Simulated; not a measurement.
## AlCl3 bilayer (AB) in a perpendicular field

Wanted: the out-of-plane response of the AlCl3 bilayer (AB). A positive field points along +c.

Program: an electronic-structure code. Level of theory: plane-wave DFT, PBE-D4, built-in PAW. Results are calculated unless marked as measured.

### Step 1. The starting structure

The cell holds 16 atoms: 12 Cl and 4 Al. Its edges and angles: a = 5.563 Å, b = 5.563 Å, c = 47.374 Å, α = 90.0°, β = 90.0°, γ = 120.0°. Regions: layer 1: AlCl3, 8 atoms (6 Cl and 2 Al); layer 2: AlCl3, 8 atoms (6 Cl and 2 Al). Vacuum lies along c.

### Step 2. Relaxation

The starting cell is a guess, so the in-plane lattice and the atoms are relaxed first, with the slab cut off from its images along the normal.

input.yaml reads:

```yaml
crystal:
  lattice:
    - [5.56325, 0.0, 0.0]
    - [-2.781625, 4.8179158276, 0.0]
    - [0.0, 0.0, 47.3736840016]
  atoms:
    - { symbol: Cl, position: [0.64, 0.0, 0.4137318094] }
    - { symbol: Cl, position: [0.0, 0.64, 0.4137318094] }
    - { symbol: Cl, position: [0.36, 0.36, 0.4137318094] }
    - { symbol: Al, position: [0.3333333333, 0.6666666667, 0.4405066113] }
    - { symbol: Al, position: [0.6666666667, 0.3333333333, 0.4405066113] }
    - { symbol: Cl, position: [0.36, 0.0, 0.467281413] }
    - { symbol: Cl, position: [0.0, 0.36, 0.467281413] }
    - { symbol: Cl, position: [0.64, 0.64, 0.467281413] }
    - { symbol: Cl, position: [0.3066666667, 0.3333333333, 0.532718587] }
    - { symbol: Cl, position: [0.6666666667, 0.9733333333, 0.532718587] }
    - { symbol: Cl, position: [0.0266666667, 0.6933333333, 0.532718587] }
    - { symbol: Al, position: [0.0, 0.0, 0.5594933887] }
    - { symbol: Al, position: [0.3333333333, 0.6666666667, 0.5594933887] }
    - { symbol: Cl, position: [0.0266666667, 0.3333333333, 0.5862681906] }
    - { symbol: Cl, position: [0.6666666667, 0.6933333333, 0.5862681906] }
    - { symbol: Cl, position: [0.3066666667, 0.9733333333, 0.5862681906] }
  periodic: [true, true, false]
kpoints:
  mp_grid: { grid: [6, 6, 1] }
hamiltonian:
  xc: pbe
  dispersion: d4
scf:
  occupations: { method: fermi_dirac, width: 0.05 }
  convergence: { dr2_threshold: 1.0e-09 }
relax:
  f_tol: 0.004
  max_steps: 90
  cell: {}
output:
  write_potential: true
  write_density: true
  volumetric_format: npy
```

The run is started by

```sh
$ dft run input.yaml --threads 4 --pin off --max-ram 6144MiB --backend cpu --events-out ev --progress --plain --runs-dir out
```

Numbers of over 12 decimals in the logs are rounded to 6 here.

The program printed:

```text
Warning: relax.cell: scf.convergence.dr2_threshold = 1e-9 eV is looser than the 4.8443335454e-10 eV advised for a relaxation that steers and ends on the stress (1e-10 eV for each atom of the cell: 16, times the square of relax.cell.stress_2d_tol = 0.05 N/m over 18.2 Å (the atoms' height at the walk's start and 5 Å past either face), 2.751e-2 GPa, over a crystal's default 0.05). What an SCF threshold leaves in a stress goes as its square root, and in the free energy as the threshold itself, and one threshold admits the most on a small cell: [figures from the program's tests cut] Set scf.convergence.dr2_threshold to 4.8443335454e-10 eV or tighter. [rest of the remark cut]
Engine: dft, x86_64-unknown-linux-gnu
Pseudopotentials: kind: paw
Pseudopotential: Cl, paw, valence charge 7, recommended cutoff 420 eV (normal), Cl.paw
Pseudopotential: Al, paw, valence charge 3, recommended cutoff 420 eV (normal), Al.paw
Functional definition: PBE
  parameter kappa = 0.804
  parameter beta = 0.066725
  exchange = pbe_x(kappa = kappa, mu = beta*pi^2/3)
  correlation = pbe_c(beta = beta)
Crystal: 16 atoms, lattice volume = 1269.770 Å³
Basis set: ecut = 420 eV, 24903 PW (Γ), exchange–correlation on 80×80×640 points (8 copies of the dense FFT grid, shifted against one another)
Bands: 64, of which v1, the nominal top of the filled ones, is band 48 counted from 1 (47 counted from 0)
Symmetry: 6 space group operations
Space group: P-3 (ITA 147), of the structure as read, at distance tolerance 1.1e-4 Å
k-points: 8 of 36
Non-local potential: Cl, projectors of the file, l = 0: 2, l = 1: 2, l = 2: 2
Non-local potential: Al, projectors of the file, l = 0: 2, l = 1: 2, l = 2: 1
PAW form: soft (Blöchl's): semilocal exchange-correlation on the pseudo side does not see the compensation charge
PAW one-centre angular grid: Cl, 110 points (default); XC on 64 Gauss nodes
PAW one-centre angular grid: Al, 110 points (default); XC on 64 Gauss nodes
Initial density: superposition of atomic densities (neutral atoms: chi_scale 0, normalization atom), corrected by the library's trained network
Initial wavefunctions: pseudopotential atomic-orbital guess
Functional: x = pbe(κ = 0.804, μ = 0.219515), c = pbe(β = 0.066725)
SCF iter   1: F=—  HF=-15128.517227 eV  |F-HF|=—  |Δ(HF+E_count)|=         —  Δρ=6.96e-4  dr2=1.15e-2  ethr=1.77e-3  ⟨swp⟩=16.9  Hψ=4447  notcnv=0  defer=16
preconditioner: auto → Resta (q_TF=auto, 1.774 Å⁻¹)  ε∞=1.6  [insulator: Δε(μ)=5.950 eV  Ē_g=13.181 eV  σ=0.050 eV  W_gap=1.00  n_scr=140 (ndim 8)  ℏωp=10.2 eV  f_vac=0.745  D(μ)=0.00/eV (n_scr^D=0)  ε∞_Penn≈1.6  vacuum switching on, ρ_ref=1.3e-2 e/Å³]
SCF iter   2: F=—  HF=-15128.506827 eV  |F-HF|=—  |Δ(HF+E_count)|=   1.04e-2  Δρ=3.94e-4  dr2=2.48e-3  ethr=1.20e-5  ⟨swp⟩=3.5  Hψ=1400  notcnv=0  defer=81
SCF iter   3: F=—  HF=-15128.506411 eV  |F-HF|=—  |Δ(HF+E_count)|=   4.16e-4  Δρ=1.89e-4  dr2=5.01e-4  ethr=2.58e-6  ⟨swp⟩=2.9  Hψ=867  notcnv=0  defer=81
SCF iter   4: F=—  HF=-15128.506741 eV  |F-HF|=—  |Δ(HF+E_count)|=   3.30e-4  Δρ=5.05e-5  dr2=3.10e-5  ethr=5.22e-7  ⟨swp⟩=3.0  Hψ=981  notcnv=0  defer=81
SCF iter   5: F=—  HF=-15128.506756 eV  |F-HF|=—  |Δ(HF+E_count)|=   1.50e-5  Δρ=1.49e-5  dr2=2.56e-6  ethr=3.23e-8  ⟨swp⟩=3.1  Hψ=1041  notcnv=0  defer=81
SCF iter   6: F=—  HF=-15128.506960 eV  |F-HF|=—  |Δ(HF+E_count)|=   2.04e-4  Δρ=4.46e-6  dr2=6.01e-7  ethr=2.66e-9  ⟨swp⟩=2.8  Hψ=1013  notcnv=0  defer=83
SCF iter   7: F=—  HF=-15128.506960 eV  |F-HF|=—  |Δ(HF+E_count)|=   4.42e-8  Δρ=9.03e-7  dr2=1.04e-8  ethr=6.26e-10  ⟨swp⟩=2.8  Hψ=905  notcnv=0  defer=83
SCF iter   8: F=-15128.506960 eV  HF=-15128.506960 eV  |F-HF|=9.05e-9  |Δ(HF+E_count)|=   2.31e-8  Δρ=2.96e-7  dr2=9.57e-10  ethr=1.04e-12  ⟨swp⟩=8.8  Hψ=4546  notcnv=0
SCF 1 converged in 8 iterations: F = -15128.506960 eV  dr2 = 9.57e-10
  greatest PAW one-centre occupation: 0.913 electrons in one spin orbital (limit 2), on the Cl atom at site 10 (counted from 0), in its partial waves of l = 0
relax step   1: F+E_penalty+E_count = -15128.50695985 eV  Δ(F+E_penalty+E_count) = +0.000e0 eV  max|allowed force component| = 1.733e0 eV/Å  Δτ_max = 0.0000 Å  P = +19.777 N/m  Ω = 1269.770 Å³  fix = [c, alpha, beta]  reactions: c +0.000 N/m  (8 SCF iters, accepted)
Crystal: 16 atoms, lattice volume = 1380.890 Å³
Basis set: ecut = 420 eV, 27051 PW (Γ), exchange–correlation on 80×80×640 points (8 copies of the dense FFT grid, shifted against one another)
Initial density: handed on by an earlier stage of this run
Initial wavefunctions: those handed on with the density
iter 1 solved again at ethr=8.73e-4 eV; its pass at ethr=3.10e-3 eV (dr2=8.38e-1 eV) is discarded
SCF iter   1: F=—  HF=-15131.013963 eV  |F-HF|=—  |Δ(HF+E_count)|=         —  Δρ=7.31e-3  dr2=8.46e-1  ethr=8.73e-4  ⟨swp⟩=4.6  Hψ=3325  notcnv=0  defer=3
preconditioner: auto → Resta (q_TF=auto, 1.749 Å⁻¹)  ε∞=1.6  [insulator: Δε(μ)=5.903 eV  Ē_g=12.660 eV  σ=0.050 eV  W_gap=1.00  n_scr=140 (ndim 8)  ℏωp=9.8 eV  f_vac=0.739  D(μ)=0.00/eV (n_scr^D=0)  ε∞_Penn≈1.6  vacuum switching on, ρ_ref=1.2e-2 e/Å³]
SCF iter   2: F=—  HF=-15130.848685 eV  |F-HF|=—  |Δ(HF+E_count)|=   1.65e-1  Δρ=3.23e-3  dr2=1.06e-1  ethr=8.73e-4  ⟨swp⟩=4.8  Hψ=1468  notcnv=0  defer=58
SCF iter   3: F=—  HF=-15130.840535 eV  |F-HF|=—  |Δ(HF+E_count)|=   8.15e-3  Δρ=1.67e-3  dr2=2.39e-2  ethr=1.10e-4  ⟨swp⟩=4.2  Hψ=1003  notcnv=0  defer=83
SCF iter   4: F=—  HF=-15130.844232 eV  |F-HF|=—  |Δ(HF+E_count)|=   3.70e-3  Δρ=3.84e-4  dr2=4.06e-3  ethr=2.49e-5  ⟨swp⟩=2.4  Hψ=882  notcnv=0  defer=85
SCF iter   5: F=—  HF=-15130.843490 eV  |F-HF|=—  |Δ(HF+E_count)|=   7.42e-4  Δρ=1.37e-4  dr2=1.95e-4  ethr=4.23e-6  ⟨swp⟩=2.9  Hψ=854  notcnv=0  defer=85
SCF iter   6: F=—  HF=-15130.843536 eV  |F-HF|=—  |Δ(HF+E_count)|=   4.61e-5  Δρ=2.94e-5  dr2=7.39e-6  ethr=2.03e-7  ⟨swp⟩=3.1  Hψ=877  notcnv=0  defer=85
SCF iter   7: F=—  HF=-15130.843759 eV  |F-HF|=—  |Δ(HF+E_count)|=   2.23e-4  Δρ=5.98e-6  dr2=3.27e-7  ethr=7.70e-9  ⟨swp⟩=3.4  Hψ=1132  notcnv=0  defer=86
SCF iter   8: F=—  HF=-15130.843759 eV  |F-HF|=—  |Δ(HF+E_count)|=   2.17e-7  Δρ=1.49e-6  dr2=2.46e-8  ethr=3.41e-10  ⟨swp⟩=3.1  Hψ=990  notcnv=0  defer=86
SCF iter   9: F=-15130.843759 eV  HF=-15130.843759 eV  |F-HF|=7.99e-10  |Δ(HF+E_count)|=   3.15e-8  Δρ=2.25e-7  dr2=7.18e-10  ethr=1.04e-12  ⟨swp⟩=9.4  Hψ=4342  notcnv=0
SCF 2 converged in 9 iterations: F = -15130.843759 eV  dr2 = 7.18e-10
  greatest PAW one-centre occupation: 0.911 electrons in one spin orbital (limit 2), on the Cl atom at site 10 (counted from 0), in its partial waves of l = 0
[...]
relax step   8: F+E_penalty+E_count = -15131.26499313 eV  Δ(F+E_penalty+E_count) = -3.013e-5 eV  max|allowed force component| = 1.053e-3 eV/Å  Δτ_max = 0.0016 Å  P = +0.000 N/m  Ω = 1448.347 Å³  energy of the carried Pulay correction = -2.622e-5 eV  fix = [c, alpha, beta]  reactions: c +0.000 N/m  (6 SCF iters, accepted)
iter 1 solved again at ethr=2.72e-7 eV; its pass at ethr=3.10e-3 eV (dr2=2.61e-4 eV) is discarded
SCF iter   1: F=—  HF=-15131.264640 eV  |F-HF|=—  |Δ(HF+E_count)|=         —  Δρ=1.64e-6  dr2=6.98e-9  ethr=2.72e-7  ⟨swp⟩=8.2  Hψ=6150  notcnv=0  defer=4
eigensolver tolerance schedule: the retry pair's looser diagonalisation over-reported the residual by 37383.87 of it (diagonalisation noise at an unbounded share of the residual, at the tolerance the schedule requests for it); recorded, not acted on — ethr = c·dr2/N_el stays at c = 1.0e-1
preconditioner: auto → Resta (q_TF=auto, 1.736 Å⁻¹)  ε∞=1.6  [insulator: Δε(μ)=5.466 eV  Ē_g=12.371 eV  σ=0.050 eV  W_gap=1.00  n_scr=140 (ndim 8)  ℏωp=9.6 eV  f_vac=0.740  D(μ)=0.00/eV (n_scr^D=0)  ε∞_Penn≈1.6  vacuum switching on, ρ_ref=1.1e-2 e/Å³]
SCF iter   2: F=—  HF=-15131.265005 eV  |F-HF|=—  |Δ(HF+E_count)|=   3.66e-4  Δρ=8.70e-7  dr2=2.91e-9  ethr=7.27e-12  ⟨swp⟩=6.9  Hψ=2381  notcnv=0  defer=3
SCF iter   3: F=—  HF=-15131.265009 eV  |F-HF|=—  |Δ(HF+E_count)|=   3.68e-6  Δρ=6.27e-7  dr2=1.01e-9  ethr=3.04e-12  ⟨swp⟩=2.2  Hψ=705  notcnv=0  defer=3
iter 4 met the thresholds in force, and the SCF goes on: an eigenvalue changes by 31.29 meV, over its tolerance of 1.03 meV (output.eigenvalues, Limitations)
SCF iter   4: F=-15131.265019 eV  HF=-15131.265017 eV  |F-HF|=1.72e-6  |Δ(HF+E_count)|=   7.90e-6  Δρ=2.01e-7  dr2=1.92e-10  ethr=1.04e-12  ⟨swp⟩=27.9  Hψ=5238  notcnv=0
iter 5 met the thresholds in force, and the SCF goes on: an eigenvalue changes by 7.77 meV, over its tolerance of 1.01 meV (output.eigenvalues, Limitations)
SCF iter   5: F=-15131.265019 eV  HF=-15131.265019 eV  |F-HF|=9.67e-8  |Δ(HF+E_count)|=   1.62e-6  Δρ=3.45e-8  dr2=2.34e-11  ethr=1.00e-12  ⟨swp⟩=13.2  Hψ=3602  notcnv=0
Mixer restart at iter 5: flushing history
SCF iter   6: F=-15131.265019 eV  HF=-15131.265019 eV  |F-HF|=2.47e-10  |Δ(HF+E_count)|=   9.68e-8  Δρ=4.81e-8  dr2=1.85e-10  ethr=1.00e-12  ⟨swp⟩=9.6  Hψ=3195  notcnv=0
SCF 9 converged in 6 iterations: F = -15131.265019 eV  dr2 = 1.85e-10
relax step   9: F+E_penalty+E_count = -15131.26501879 eV  Δ(F+E_penalty+E_count) = -2.565e-5 eV  max|allowed force component| = 1.055e-3 eV/Å  Δτ_max = 0.0000 Å  P = +0.000 N/m  Ω = 1448.347 Å³  fix = [c, alpha, beta]  reactions: c +0.000 N/m  stress off target by 1.83e-4 N/m on what of the cell is left free  SCF on the basis re-selected at this cell (its energy is not comparable with the rows above)  (6 SCF iters)
basis re-selected at this cell: Δ(F+E_penalty+E_count) = -2.565e-5 eV, ΔP = +0.000 N/m vs the last step (what re-selecting the basis moved, of the pressure what is left beyond the Pulay correction that the steps carried, after the strain that the cell walked since its last selection, with what the two solves' SCF thresholds leave and, on support functions, any second-order correction that the steps lacked; it is no m [...]
SCF converged after 6 iterations
an eigenvalue changed by more than its tolerance at an iteration that met the thresholds in force, so the SCF went on 2 times, its first undamped step at iteration 5: the last check found none over its tolerance
Free energy (F): -15131.265019 eV
Harris-Foulkes:  -15131.265019 eV  (|F-HF|=2.47e-10)
Internal energy: -15131.265019 eV  (E = F + TS)
E sigma→0 (E₀):  -15131.265019 eV
Fermi energy:    -5.131519 eV
--- Per-component energies (eV) ---
  E_band       = -1212.087912
  E_kinetic    = 2038.950518
  E_local      = -224266.497924  (includes V_loc(G=0)·N_el)
  E_nonlocal   = 377.323123
  E_hartree    = 111099.590546
  E_xc         = -1448.595973
  E_vxc        = -1586.160090  (∫ρ·V_xc dr)
  E_paw        = -9778.876949  (= ΣΔE_a)
  E_vpaw       = 25.111373  (= ΣTr[D̂ρ^β])
  E_aug_tail   = 0.001078  (compensation charges beyond the density's cutoff)
  E_ewald      = 106849.969301
  E_disp       = -3.128739  (pairwise vdW)
  E_smearing   = -0.000000  (= −TS)
  E_closure    = 0.000000  (closes the sum)
  Σ components = -15131.265019   (vs F -15131.265019, Δ=0.00e0)
--- Forces (eV/Å), atoms counted from 1 ---
  atom   1  Cl     0.00008596    -0.00023120    -0.00105547
  atom   2  Cl     0.00015724     0.00019004    -0.00105547
  atom   3  Cl    -0.00024320     0.00004115    -0.00105547
  atom   4  Al    -0.00000000    -0.00000000     0.00101883
  atom   5  Al     0.00000000     0.00000000    -0.00035136
  atom   6  Cl    -0.00001714     0.00024817     0.00082930
  atom   7  Cl    -0.00020635    -0.00013893     0.00082930
  atom   8  Cl     0.00022349    -0.00010924     0.00082930
  atom   9  Cl     0.00001714    -0.00024817    -0.00082930
  atom  10  Cl     0.00020635     0.00013893    -0.00082930
  atom  11  Cl    -0.00022349     0.00010924    -0.00082930
  atom  12  Al    -0.00000000    -0.00000000     0.00035136
  atom  13  Al     0.00000000     0.00000000    -0.00101883
  atom  14  Cl    -0.00008596     0.00023120     0.00105547
  atom  15  Cl    -0.00015724    -0.00019004     0.00105547
  atom  16  Cl     0.00024320    -0.00004115     0.00105547
  max |Σ_I F_I| component: 1.79e-17 eV/Å
--- 2D stress c σ (N/m, compression-positive) ---
        0.000183       0.000000      -0.000000
       -0.000000       0.000183      -0.000000
       -0.000000      -0.000000       0.000000
  P = ½ c Tr σ = 0.0002 N/m
--- Band table (eV; the first three rows and the last of 8) ---
  k-point 0: bands = [... 44 lower, -7.9644, -7.9644, -7.9462, -7.9462, -2.4341, -2.3000, -2.2305, -1.9536 (-1.9536°), ... 12 higher]
  k-point 1: bands = [... 44 lower, -8.0317, -8.0203, -7.9714, -7.9365, -2.3455, -2.1990, -2.0801, -1.8382 (-1.8382°), ... 12 higher]
  k-point 2: bands = [... 44 lower, -8.1311, -8.0535, -8.0287, -7.9824, -2.2985, -2.2569, -1.8122, -1.7852, ... 12 higher]
  k-point 7: bands = [... 44 lower, -8.0192, -7.9908, -7.9908, -7.9653, -2.3081, -2.2210, -2.2210, -2.1482, ... 12 higher]
  ° read free of the cell's end (the report's vacuum.weakly_bound_levels)
--- Relaxed structure (7 steps of the walk, 7 accepted, 2 SCFs on fresh bases) ---
  F+E_penalty+E_count = -15131.26501879 eV   max|allowed force component| = 1.055e-3 eV/Å   (the final SCF, on the basis selected at the relaxed cell)
  cell:  # Å, volume = 1448.3474 Å³
    - [5.941587, -5.135723760847383e-18, 0]
    - [-2.970794, 5.145566, 0]
    - [0, 0, 47.3736840016]
  atoms:
    - { symbol: Cl, position: [0.642505, -6.343603169303563e-5, 0.409636] }
    - { symbol: Cl, position: [6.343603169300938e-5, 0.642569, 0.409636] }
    - { symbol: Cl, position: [0.357431, 0.357495, 0.409636] }
    - { symbol: Al, position: [0.333333, 0.666667, 0.437821] }
    - { symbol: Al, position: [0.666667, 0.333333, 0.437799] }
    - { symbol: Cl, position: [0.357150, 0.000209766, 0.465923] }
    - { symbol: Cl, position: [-0.000209766, 0.356940, 0.465923] }
    - { symbol: Cl, position: [0.643060, 0.642850, 0.465923] }
    - { symbol: Cl, position: [0.309517, 0.333124, 0.534077] }
    - { symbol: Cl, position: [0.666876, 0.976393, 0.534077] }
    - { symbol: Cl, position: [0.023607, 0.690483, 0.534077] }
    - { symbol: Al, position: [-1.4112141564325892e-17, 2.496554790094268e-17, 0.562201] }
    - { symbol: Al, position: [0.333333, 0.666667, 0.562179] }
    - { symbol: Cl, position: [0.024161, 0.333397, 0.590364] }
    - { symbol: Cl, position: [0.666603, 0.690765, 0.590364] }
    - { symbol: Cl, position: [0.309235, 0.975839, 0.590364] }
```

Elapsed: 81 s, on 4 threads of Intel Xeon Platinum 8488C (Sapphire Rapids), shared host; peak memory 2.7 GiB; 5.1 min of CPU time.

Relaxation path:

```csv
step,energy less that of the first step (eV),largest force component (eV/Å),volume (Å³)
1,0.0000,1.7332,1269.77
2,-2.3368,0.7111,1380.89
3,-2.6931,0.1155,1417.19
4,-2.7475,0.0154,1446.77
5,-2.7486,0.0032,1447.02
6,-2.7487,0.0018,1446.92
7*,-2.7580,0.0016,1446.92
8,-2.7580,0.0011,1448.35
9*,-2.7581,0.0011,1448.35
```

Relaxation steps marked * repeat the geometry before them on a plane-wave basis chosen anew for their cell, so energy and pressure can jump there.

Forces are held to the 6 operations that the run works with; a distortion that breaks them can't arise in this run.

```csv
cell as run,before,after,change
a (Å),5.563,5.942,+6.8 %
b (Å),5.563,5.942,+6.8 %
```

The atoms that moved most (Å, along periodic axes as changes of fractional coordinates times the final cell, across vacuum about the mean position):

```csv
atom,dx,dy,dz,length
Cl14,-0.015,0.000,0.194,0.195
Cl1,0.015,0.000,-0.194,0.195
Cl3,-0.008,-0.013,-0.194,0.195
Cl16,0.008,0.013,0.194,0.195
Cl2,-0.007,0.013,-0.194,0.195
Cl15,0.007,-0.013,0.194,0.195
Al5,0.000,0.000,-0.128,0.128
Al12,0.000,0.000,0.128,0.128
```

Numbers from this step:

```yaml
gap_on_the_k_mesh: 5.466 eV
```

The lattice constant a goes from 5.563 to 5.942 Å.

[end of part 1 of 3]

[Logs are printed without paths, hosts, clocks, repeated set-up lines and the standing remarks that a program may print on its own settings, such as how far it seeks lower states.]

[Hosts, paths, dates, database ids (printed as entryN), source tags and the programs' standing remarks are cut or masked in the printed files.]

[Maps of the electrostatic potential energy from the program leave out the sawtooth potential of an applied field or a dipole correction, so their vacuum need not be flat; planar profiles and work functions include it.]
